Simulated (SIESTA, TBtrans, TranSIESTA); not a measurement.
# Transport through 7 atomic layers of Si(001) between NiSi2(001) leads (relaxed at zero bias, lead layers held), part 2 of 4

A study of how the conductance of 7 atomic layers of Si(001) between NiSi2(001) leads (relaxed at zero bias, lead layers held) changes with the level of theory. The current runs along the third cell vector; the first and last atoms are layers of the leads.

SIESTA 5.4.2, TranSIESTA 5.4.2 and TBtrans 5.4.2; PBE, numerical atomic orbitals (DZP), PseudoDojo norm-conserving files converted to PSML; other levels are named step by step (the session's first sound run).

So far. Step 2 (Relaxing the channel): The path lists 6 of the run's 7 geometries; the energy of the last one is missing from the table. From the first geometry to the last the energy changes by -0.364 eV. Step 3 (The electrode): SIESTA lists orbital radii in bohr. The longest on the lead's atoms, 6.84 bohr, is 3.62 Å, so two such orbitals overlap up to 7.24 Å; the nearest atoms of layers two apart are 12.39 Å apart. The projectors of the pseudopotentials let the Hamiltonian reach a little farther than the overlap.

### 4. Self-consistent junction, 0 V

This step: PBE, numerical atomic orbitals (DZP), PseudoDojo norm-conserving files converted to PSML; open system by non-equilibrium Green functions (TranSIESTA 5.4.2).

System of this step: 7 atomic layers of Si(001) between NiSi2(001) leads as built, then relaxed. The cell holds 45 atoms: 12 Ni and 33 Si. Its edges and angles: a = 3.847 Å, b = 3.847 Å, c = 43.805 Å, α = 90.0°, β = 90.0°, γ = 90.0°. Regions: left electrode layer, 12 atoms (4 Ni and 8 Si); scattering region, 21 atoms (4 Ni and 17 Si); right electrode layer, 12 atoms (4 Ni and 8 Si). The structure's axis is c.

The scattering region is made self-consistent with the leads attached; the density comes from a contour in the complex plane, and the charge is free to flow in or out.

The input, DEV.fdf:

```
SystemLabel DEV
NumberOfAtoms 45
NumberOfSpecies 2
%block ChemicalSpeciesLabel
  1 28 Ni
  2 14 Si
%endblock ChemicalSpeciesLabel
LatticeConstant 1.0 Ang
%block LatticeVectors
  3.846661 0.000000 0.000000
  0.000000 3.846661 0.000000
  0.000000 0.000000 43.805500
%endblock LatticeVectors
AtomicCoordinatesFormat Ang
%block AtomicCoordinatesAndAtomicSpecies
  0.000000 0.000000 0.680000 1
  1.923330 0.000000 2.040000 2
  0.000000 1.923330 2.040000 2
  1.923330 1.923330 3.400000 1
  1.923330 0.000000 4.760000 2
  0.000000 1.923330 4.760000 2
  0.000000 0.000000 6.120000 1
  1.923330 0.000000 7.480000 2
  0.000000 1.923330 7.480000 2
  1.923330 1.923330 8.840000 1
  1.923330 0.000000 10.200000 2
  0.000000 1.923330 10.200000 2
  -0.000001 -0.000000 11.542083 1
  1.923330 -0.000000 12.871942 2
  -0.000000 1.923330 12.881166 2
  1.923330 1.923330 14.240451 1
  1.923330 -0.000000 15.475333 2
  -0.000000 1.923330 15.678138 2
  -0.000000 -0.000000 17.153340 2
  1.923330 -0.000000 18.550991 2
  1.923330 1.923330 19.887146 2
  -0.000000 1.923330 21.222787 2
  -0.000000 -0.000000 22.558443 2
  1.923330 -0.000000 23.894577 2
  1.923331 1.923330 25.292234 2
  1.923330 -0.000000 26.969865 2
  0.000001 1.923332 26.767774 2
  -0.000000 0.000000 28.205742 1
  1.923330 -0.000000 29.575244 2
  -0.000000 1.923330 29.568016 2
  1.923330 1.923330 30.907328 1
  1.923330 -0.000000 32.253149 2
  -0.000000 1.923330 32.263112 2
  0.000000 0.000000 33.605500 1
  1.923330 0.000000 34.965500 2
  0.000000 1.923330 34.965500 2
  1.923330 1.923330 36.325500 1
  1.923330 0.000000 37.685500 2
  0.000000 1.923330 37.685500 2
  0.000000 0.000000 39.045500 1
  1.923330 0.000000 40.405500 2
  0.000000 1.923330 40.405500 2
  1.923330 1.923330 41.765500 1
  1.923330 0.000000 43.125500 2
  0.000000 1.923330 43.125500 2
%endblock AtomicCoordinatesAndAtomicSpecies
XC.Functional GGA
XC.Authors PBE
PAO.BasisSize DZP
PAO.EnergyShift 0.01 Ry
PAO.SplitNorm 0.15
Mesh.Cutoff 300 Ry
ElectronicTemperature 300 K
Spin non-polarized
MaxSCFIterations 200
SCF.MustConverge true
SCF.DM.Tolerance 0.002
SCF.H.Tolerance 0.03 eV
TS.SCF.DM.Tolerance 0.0001
TS.SCF.H.Tolerance 2.205e-04 Ry
SCF.Mixer.Method Pulay
SCF.Mixer.Weight 0.05
SCF.Mixer.History 10
WriteMullikenPop 1
%block kgrid.MonkhorstPack
  8 0 0 0.0
  0 8 0 0.0
  0 0 2 0.0
%endblock kgrid.MonkhorstPack
%block TS.Elecs
  Left
  Right
%endblock TS.Elecs
%block TS.Elec.Left
  HS ELEC.TSHS
  DM-init bulk
  chemical-potential Left
  semi-inf-direction -A3
  electrode-position 1
  bulk true
  Eta 0.0001 eV
  Out-of-core true
  tbt.Out-of-core false
%endblock TS.Elec.Left
%block TS.Elec.Right
  HS ELEC.TSHS
  DM-init bulk
  chemical-potential Right
  semi-inf-direction +A3
  electrode-position end -1
  bulk true
  Eta 0.0001 eV
  Out-of-core true
  tbt.Out-of-core false
%endblock TS.Elec.Right
%block TS.ChemPots
  Left
  Right
%endblock TS.ChemPots
%block TS.ChemPot.Left
  mu V/2
  contour.eq
    begin
      C-Left
      T-Left
    end
%endblock TS.ChemPot.Left
%block TS.Contour.C-Left
  part circle
  from -130.0 eV + V/2 to -10 kT + V/2
  points 40
  method g-legendre
%endblock TS.Contour.C-Left
%block TS.Contour.T-Left
  part tail
  from prev to inf
  points 10
  method g-fermi
%endblock TS.Contour.T-Left
%block TS.ChemPot.Right
  mu -V/2
  contour.eq
    begin
      C-Right
      T-Right
    end
%endblock TS.ChemPot.Right
%block TS.Contour.C-Right
  part circle
  from -130.0 eV - V/2 to -10 kT - V/2
  points 40
  method g-legendre
%endblock TS.Contour.C-Right
%block TS.Contour.T-Right
  part tail
  from prev to inf
  points 10
  method g-fermi
%endblock TS.Contour.T-Right
TS.Elecs.Neglect.Principal true
TS.Contours.Eq.Pole 2.5 eV
%block TS.Contours.nEq
  neq
%endblock TS.Contours.nEq
%block TS.Contour.nEq.neq
  part line
  from -|V|/2 - 5 kT to |V|/2 + 5 kT
  delta 0.02 eV
  method mid-rule
%endblock TS.Contour.nEq.neq
Diag.ParallelOverK true
SaveElectrostaticPotential true
DM.UseSaveDM true
SolutionMethod transiesta
TS.Voltage 0 eV
TS.SCF.dQ.Converge false
TS.Contours.nEq.Eta 0.005 eV
```

Started as:

```bash
$ OMP_NUM_THREADS=1 mpirun -n 8 siesta DEV.fdf > dzp.scf0.out
```

The program printed:

```text
[set-up: chosen lines alone; mixer, timer, moment and ruler lines and repeats of a warning are left out throughout]
                           *  WELCOME TO SIESTA  *
reinit: Reading from file DEV.fdf
reinit: System Label: DEV
Semicore shell(s) with  8 electrons included in the valence for Ni
# WARNING: This information might be incomplete!
siesta: System type = bulk
initatomlists: Number of atoms, orbitals, and projectors:     45   657   810
redata: Spin configuration                          = none
redata: Mesh Cutoff                                 =   300.0000 Ry
redata: Max. number of SCF Iter                     =      200
Total number of electrons:   348.000000
siesta: k-grid: Number of k-points = 77
Electrode: Left has very few k-points in the semi-infinite direction, at least 20 is recommended.
ts: Voltage                                         =    0.0000 Volts
ts: Electronic temperature                          =  300.000000 K
ts: Solution method                                 =    BTD
ts:           >> Electrodes <<
ts: >> Left
ts:   Semi-infinite direction for electrode         = negative wrt. E3
ts:   Chemical shift                                =    0.000000 eV
ts:   Electronic temperature                        =  300.000000 K
ts:   Bulk H, S in electrode region                 =    T
ts: >> Right
ts:   Semi-infinite direction for electrode         = positive wrt. E3
ts:   Chemical shift                                =    0.000000 eV
ts:   Electronic temperature                        =  300.000000 K
ts:   Bulk H, S in electrode region                 =    T
ts:            >> Residual contour <<
ts:    Number of poles                              =   16
ts:          >> Equilibrium contour <<
 Left principal cell is perfect!
 Right principal cell is perfect!
Attempting to read DM, EDM from TSDE file... Failed...
Attempting to read DM from file... Failed...
transiesta: Initialization run using siesta
InitMesh: MESH = 48 x 48 x 480 = 1105920
InitMesh: Mesh cutoff (required, used) =   300.000   331.839 Ry
[...]
iscf     Eharris(eV)        E_KS(eV)     FreeEng(eV)     dDmax    Ef(eV) dHmax(eV)
   scf:    1   -56077.123645   -57797.374354   -57797.411372  1.704321 -2.750414261.935648
   scf:    2    70622.587306   -17567.351553   -17567.410953  1.608667  1.648405**********
   scf:    3   -62482.854644   -58252.117737   -58252.159508  1.727794 -2.888380175.877102
   scf:    4   -58491.696870   -58508.571177   -58508.604448  0.220473 -2.686377 25.856355
   scf:    5   -58501.099474   -58528.804106   -58528.828599  0.104746 -2.963732 77.670074
   scf:    6   -58505.564550   -58530.291829   -58530.318063  0.063569 -3.211638 87.528044
   scf:    7   -58571.485117   -58560.990584   -58561.011853  0.055379 -3.439981 58.335830
   scf:    8   -58581.988801   -58573.142231   -58573.164562  0.025015 -3.582119 35.974678
   scf:    9   -58581.874026   -58578.665414   -58578.695084  0.012720 -3.677332 14.685480
   scf:   10   -58579.636052   -58579.779144   -58579.815262  0.010898 -3.736298  1.475545
   scf:   11   -58579.542422   -58579.777318   -58579.811733  0.013483 -3.734316  4.847577
   scf:   12   -58578.796948   -58579.701844   -58579.741099  0.022793 -3.777755  7.993548
[... 57 further cycles ...]
ts-scf:   49   -70931.694486   -70931.699053   -70931.699053  0.001212 -3.753326  0.107831
ts-q:         D        E1        C1        E2        C2         dQ
ts-q:   138.127   102.143     1.904   102.143     1.824 -0.273E-02
ts-scf:   50   -70931.663553   -70931.681301   -70931.681301  0.000800 -3.753326  0.120013
ts-q:   138.125   102.143     1.902   102.143     1.826 -0.386E-02
ts-scf:   51   -70931.719428   -70931.700386   -70931.700386  0.001111 -3.753326  0.047545
ts-q:   138.125   102.143     1.902   102.143     1.827 -0.458E-02
ts-scf:   52   -70931.709937   -70931.705160   -70931.705160  0.000952 -3.753326  0.027962
ts-q:   138.123   102.143     1.902   102.143     1.827 -0.533E-02
ts-scf:   53   -70931.718746   -70931.711952   -70931.711952  0.001795 -3.753326  0.019294
ts-q:   138.123   102.143     1.901   102.143     1.827 -0.577E-02
ts-scf:   54   -70931.708787   -70931.710370   -70931.710370  0.000398 -3.753326  0.012263
ts-q:   138.123   102.143     1.901   102.143     1.827 -0.597E-02
ts-scf:   55   -70931.706947   -70931.708659   -70931.708659  0.000240 -3.753326  0.004420
ts-q:   138.123   102.143     1.900   102.143     1.828 -0.611E-02
ts-scf:   56   -70931.725202   -70931.716932   -70931.716932  0.000671 -3.753326  0.014508
ts-q:   138.123   102.143     1.900   102.143     1.828 -0.602E-02
ts-scf:   57   -70931.727177   -70931.722055   -70931.722055  0.000331 -3.753326  0.010223
ts-q:   138.123   102.143     1.900   102.143     1.828 -0.575E-02
ts-scf:   58   -70931.728638   -70931.725349   -70931.725349  0.000167 -3.753326  0.005898
ts-q:   138.123   102.143     1.900   102.143     1.828 -0.583E-02
ts-scf:   59   -70931.725585   -70931.725467   -70931.725467  0.000121 -3.753326  0.003341
ts-q:   138.123   102.143     1.900   102.143     1.828 -0.567E-02
ts-scf:   60   -70931.732110   -70931.728790   -70931.728790  0.000076 -3.753326  0.001473
SCF Convergence by DM+H criterion
max |DM_out - DM_in|         :     0.0000756616
max |H_out - H_in|      (eV) :     0.0014729428
     Q(TS) - Q(dev)          :    -0.0056713755
SCF cycle converged after 60 iterations
[...]
siesta: E_KS(eV) =           -58582.9302
[...]
Max    2.805339    constrained
[...]
Max    2.805339    constrained
[...]
transiesta: Charge distribution, target =    348.00000
Total charge                  [Q]  :    347.99433
Device                        [D]  :    138.12313
Left                          [E1] :   102.14271
Left                 / device [C1] :     1.90006
Right                         [E2] :   102.14271
Right                / device [C2] :     1.82842
Other                         [O]  :      1.85729
Excess charge                [dQ]  : -5.67138E-03
[...]
siesta: Final energy (eV):
siesta:  Band Struct. =   -9760.701486
siesta:       Kinetic =   27213.992921
siesta:       Hartree =   88955.019078
siesta:         Edftu =       0.000000
siesta:       Eso     =       0.000000
siesta:    Ext. field =       0.000000
siesta:         Exch. =   -7875.000465
siesta:         Corr. =    -544.566568
siesta:     Bulk bias =       0.000000
siesta:   Exch.-corr. =   -8419.567033
siesta:  Ion-electron = -206135.156144
siesta:       Ion-ion =   39802.781001
siesta:       Ekinion =       0.000000
siesta: D3 dispersion =       0.000000
siesta:         Total =  -58582.930178
ts:         E-dN  =       0.000000
ts:     Band Stru =   -3505.263761
ts:       Kinetic =    9342.250144
ts:      Ion-elec = -200612.211980
ts:         Total =  -70931.728790
siesta:         Fermi =      -3.753326
[...]
WARNING: BASIS_ENTHALPY and BASIS_HARRIS_ENTHALPY files are deprecated. They will be removed in future releases.
[...]
Job completed
Job completed
```

It took 16 min on 8 MPI ranks of Arm Neoverse V2, shared host; peak memory 3 GiB.

Numbers from this step:

| Property | Result |
| --- | --- |
| orbitals | 657 |
| excess charge of the open region | -0.00567 e |

The open region is not held to a fixed charge; it ends 0.0057 electron under neutrality, which is small.

### 5. Transmission at zero bias

This step: PBE, numerical atomic orbitals (DZP), PseudoDojo norm-conserving files converted to PSML; open system by non-equilibrium Green functions (TBtrans 5.4.2).

T(E) comes from the Green function of the saved Hamiltonian with both leads attached, energy by energy.

The input, TBT.fdf:

```
TS.Voltage 0 eV
%block TBT.k
  14 0 0 0.0
  0 14 0 0.0
  0 0 1 0.0
%endblock TBT.k
%block TBT.Contour.line
  from -0.62 eV to 0.62 eV
  delta 0.04 eV
  method mid-rule
%endblock TBT.Contour.line
TBT.T.Bulk true
TBT.DOS.Gf true
TBT.T.Eig 0
TBT.Elecs.Eta 0.0001 eV
%include DEV.fdf
```

Started as:

```bash
$ OMP_NUM_THREADS=1 mpirun -n 8 tbtrans TBT.fdf > dzp.tbt0.out
```

The program printed:

```text
[set-up: chosen lines alone; mixer, timer, moment and ruler lines and repeats of a warning are left out throughout]
                           *  WELCOME TO TBtrans  *
reinit: Reading from file TBT.fdf
reinit: System Label: DEV
tbt: Number of transport k-points = 100
tbt: Electronic temperature (reference)             =  300.0000 K
tbt: No applied bias
tbt:           >> Electrodes <<
tbt: >> Left
tbt:   Chemical shift                               =    0.000000 eV
tbt:   Electronic temperature                       =  300.000000 K
tbt:   Electrode self-energy imaginary Eta          =  0.1000E-03 eV
tbt: >> Right
tbt:   Chemical shift                               =    0.000000 eV
tbt:   Electronic temperature                       =  300.000000 K
tbt:   Electrode self-energy imaginary Eta          =  0.1000E-03 eV
ts:              >> TBtrans contour <<
 Left principal cell is perfect!
 Right principal cell is perfect!
Region (21): [A]-device
  [ 13 -- 33 ]
  [ 1 -- 12 ]
  [ 13 -- 19 ]
  [ 34 -- 45 ]
Region (3): [TRI] device region
tbt: [memory] sum of electrode and sparse: 25.407 MB
tbt: Estimated file size of DEV.TBT.nc: 7.815 MB
[...]
Currents (ensure entire Fermi function window):
Left -> Right, V [V] / I [A]:  0.00000     V /  0.00000     A
Left -> Right, V [V] / P [W]:  0.00000     V /  0.00000     W
```

The job ended after 2.8 min (8 MPI ranks; peak memory 0.56 GiB).

Numbers from this step:

```
transmission at the Fermi level : 0.1271
open channels of the lead       : 0.9840
conductance                     : 0.1394 G₀
conductance per area            : 7.30e13 S/m²
```

One spin. Table of transmission by energy, zero at the Fermi level:

```csv
energy (eV),transmission
-0.600,0.113
-0.560,0.110
-0.520,0.103
-0.480,0.0943
-0.440,0.0876
-0.400,0.0812
-0.360,0.104
-0.320,0.0792
-0.280,0.108
-0.240,0.103
-0.200,0.107
-0.160,0.129
-0.120,0.155
-0.080,0.158
-0.040,0.150
0.000,0.127
0.040,0.142
0.080,0.147
0.120,0.112
0.160,0.139
0.200,0.128
0.240,0.118
0.280,0.140
0.320,0.140
0.360,0.161
0.400,0.185
0.440,0.199
0.480,0.219
0.520,0.242
0.560,0.236
0.600,0.251
```

At the mean Fermi level; k in fractions of b1, b2. Transmission by k, the first 40 of 100 rows:

```csv
k1,k2,weight,t
-0.4286,0,0.0102,1.92e-11
-0.3571,0,0.0102,7.89e-5
-0.2857,0,0.0102,0.001653
-0.2143,0,0.0102,0.09822
-0.1429,0,0.0102,0.1044
-0.07143,0,0.0102,0.24
0,0,0.005102,1.253
0.5,0,0.005102,1.09e-11
-0.4286,0.07143,0.0102,6.76e-10
-0.3571,0.07143,0.0102,1.22e-10
-0.2857,0.07143,0.0102,0.003255
-0.2143,0.07143,0.0102,0.01987
-0.1429,0.07143,0.0102,0.04663
-0.07143,0.07143,0.0102,0.3163
0,0.07143,0.0102,0.2296
0.07143,0.07143,0.0102,0.3163
0.1429,0.07143,0.0102,0.04663
0.2143,0.07143,0.0102,0.01987
0.2857,0.07143,0.0102,0.003255
0.3571,0.07143,0.0102,1.22e-10
0.4286,0.07143,0.0102,6.76e-10
0.5,0.07143,0.0102,9.97e-10
-0.4286,0.1429,0.0102,9.44e-10
-0.3571,0.1429,0.0102,7.74e-8
-0.2857,0.1429,0.0102,2.82e-9
-0.2143,0.1429,0.0102,0.04356
-0.1429,0.1429,0.0102,0.08492
-0.07143,0.1429,0.0102,0.06124
0,0.1429,0.0102,0.1416
0.07143,0.1429,0.0102,0.06124
0.1429,0.1429,0.0102,0.08492
0.2143,0.1429,0.0102,0.04356
0.2857,0.1429,0.0102,2.82e-9
0.3571,0.1429,0.0102,7.74e-8
0.4286,0.1429,0.0102,9.44e-10
0.5,0.1429,0.0102,6.37e-10
-0.4286,0.2143,0.0102,8.84e-11
-0.3571,0.2143,0.0102,8.89e-4
-0.2857,0.2143,0.0102,0.02463
-0.2143,0.2143,0.0102,0.3444
```

Mulliken DOS an atom, one spin over height of the atomic layer and energy from the Fermi level.

Values in states/eV, 22 rows by 16 columns, each cell a mean:
```
0.21 0.16 0.20 0.19 0.20 0.15 0.13 0.12 0.13 0.15 0.19 0.17 0.19 0.16 0.20 0.19
0.21 0.17 0.20 0.20 0.18 0.12 0.09 0.08 0.09 0.12 0.17 0.19 0.18 0.15 0.18 0.16
0.79 0.51 0.55 0.46 0.29 0.20 0.14 0.12 0.11 0.15 0.19 0.20 0.23 0.24 0.35 0.36
0.21 0.14 0.18 0.13 0.14 0.11 0.07 0.07 0.07 0.11 0.13 0.12 0.17 0.14 0.18 0.14
0.21 0.15 0.18 0.12 0.13 0.10 0.07 0.06 0.07 0.10 0.13 0.12 0.18 0.15 0.22 0.16
0.18 0.13 0.18 0.13 0.14 0.11 0.07 0.06 0.07 0.11 0.14 0.13 0.17 0.12 0.15 0.11
0.21 0.13 0.19 0.14 0.15 0.11 0.07 0.06 0.07 0.11 0.15 0.14 0.18 0.12 0.16 0.11
0.23 0.13 0.20 0.17 0.17 0.12 0.08 0.07 0.08 0.12 0.16 0.16 0.19 0.12 0.18 0.12
0.21 0.11 0.19 0.14 0.16 0.12 0.08 0.08 0.08 0.12 0.16 0.15 0.20 0.12 0.21 0.13
0.19 0.11 0.19 0.11 0.13 0.11 0.07 0.07 0.07 0.10 0.13 0.12 0.23 0.16 0.35 0.20
0.17 0.09 0.14 0.08 0.09 0.08 0.05 0.04 0.05 0.07 0.09 0.08 0.13 0.08 0.14 0.09
0.21 0.10 0.15 0.08 0.09 0.07 0.05 0.04 0.05 0.07 0.09 0.08 0.14 0.08 0.15 0.09
0.20 0.09 0.14 0.08 0.09 0.07 0.05 0.05 0.05 0.07 0.09 0.08 0.14 0.09 0.18 0.10
0.20 0.08 0.14 0.07 0.09 0.06 0.04 0.04 0.04 0.06 0.09 0.07 0.14 0.09 0.20 0.10
0.16 0.08 0.12 0.07 0.09 0.06 0.04 0.03 0.04 0.06 0.09 0.07 0.13 0.09 0.20 0.10
0.19 0.08 0.14 0.09 0.11 0.07 0.04 0.04 0.04 0.09 0.14 0.12 0.14 0.08 0.15 0.09
0.18 0.08 0.14 0.11 0.12 0.06 0.04 0.03 0.04 0.07 0.13 0.12 0.14 0.08 0.16 0.09
0.10 0.07 0.13 0.13 0.12 0.05 0.03 0.02 0.03 0.05 0.14 0.16 0.15 0.09 0.17 0.08
0.08 0.06 0.09 0.08 0.08 0.05 0.03 0.02 0.03 0.05 0.08 0.08 0.10 0.07 0.10 0.06
0.12 0.09 0.17 0.13 0.11 0.11 0.06 0.05 0.04 0.05 0.07 0.07 0.13 0.09 0.13 0.05
0.09 0.05 0.09 0.07 0.07 0.05 0.03 0.03 0.03 0.05 0.07 0.07 0.30 0.19 0.31 0.06
0.09 0.05 0.09 0.07 0.08 0.05 0.03 0.03 0.03 0.05 0.08 0.07 0.09 0.05 0.09 0.06
```
Columns: height of the atomic layer (Å) from 11.5 to 32.3 (not evenly spaced); rows upwards: energy from the Fermi level (eV) from -0.6 to 0.6.

One spin. Table of open channels of the lead by energy, zero at the Fermi level:

```csv
energy (eV),open channels of the lead
-0.600,0.954
-0.560,0.953
-0.480,0.851
-0.440,0.831
-0.360,0.826
-0.320,0.895
-0.240,0.841
-0.200,0.923
-0.160,1.00
-0.080,0.942
-0.040,0.943
0.000,0.984
0.040,1.02
0.080,1.07
0.160,1.23
0.200,1.35
0.240,1.21
0.320,1.37
0.360,1.43
0.440,1.43
0.480,1.43
0.560,1.41
0.600,1.53
```

One spin; device region. Table of density of states, device by energy, zero at the Fermi level; read off at these points:

energy (eV), density of states, device (states/eV) and a bar from the least value:
```
   -0.600       1.36 
   -0.560       1.29 
   -0.520       2.52 ######
   -0.480       1.93 ###
   -0.440       1.25 
   -0.400       1.59 #
   -0.360       2.19 ####
   -0.320       2.10 ####
   -0.280       2.05 ###
   -0.240       2.10 ####
   -0.200       1.81 ##
   -0.160       1.78 ##
   -0.120       2.07 ####
   -0.080       1.97 ###
   -0.040       1.87 ###
    0.000       2.05 ###
    0.040       1.84 ###
    0.080       3.27 #########
    0.120       2.61 ######
    0.160       3.20 ########
    0.200       2.98 ########
    0.240       2.71 ######
    0.280       2.78 #######
    0.320       2.58 ######
    0.360       2.89 #######
    0.400       2.71 ######
    0.440       2.85 #######
    0.480       8.13 ##############################
    0.520       3.29 #########
    0.560       3.44 ##########
    0.600       3.65 ##########
```

The conductance is 0.139 G0. By hand: With G0 = 2e²/h = 77.48 µS, G = 0.139 × 77.48 µS = 10.8 µS, a resistance of 92.6 kΩ a cell. Per area that is a resistance of 0.0137 Ω µm², or 11.8 fΩ m² once the contact resistance of the lead's 0.9904 channels (thermal mean) is taken off.

(Part 2 of 4 ends here.)

[Logs are printed without paths, hosts, clocks, repeated set-up lines and the standing remarks that a program may print on its own settings, such as how far it seeks lower states.]

[Hosts, paths, dates, database ids (printed as entryN), source tags and the programs' standing remarks are cut or masked in the printed files.]

[The hand estimate by Mott's formula is printed only where it lies within 25 % of the full integral.]
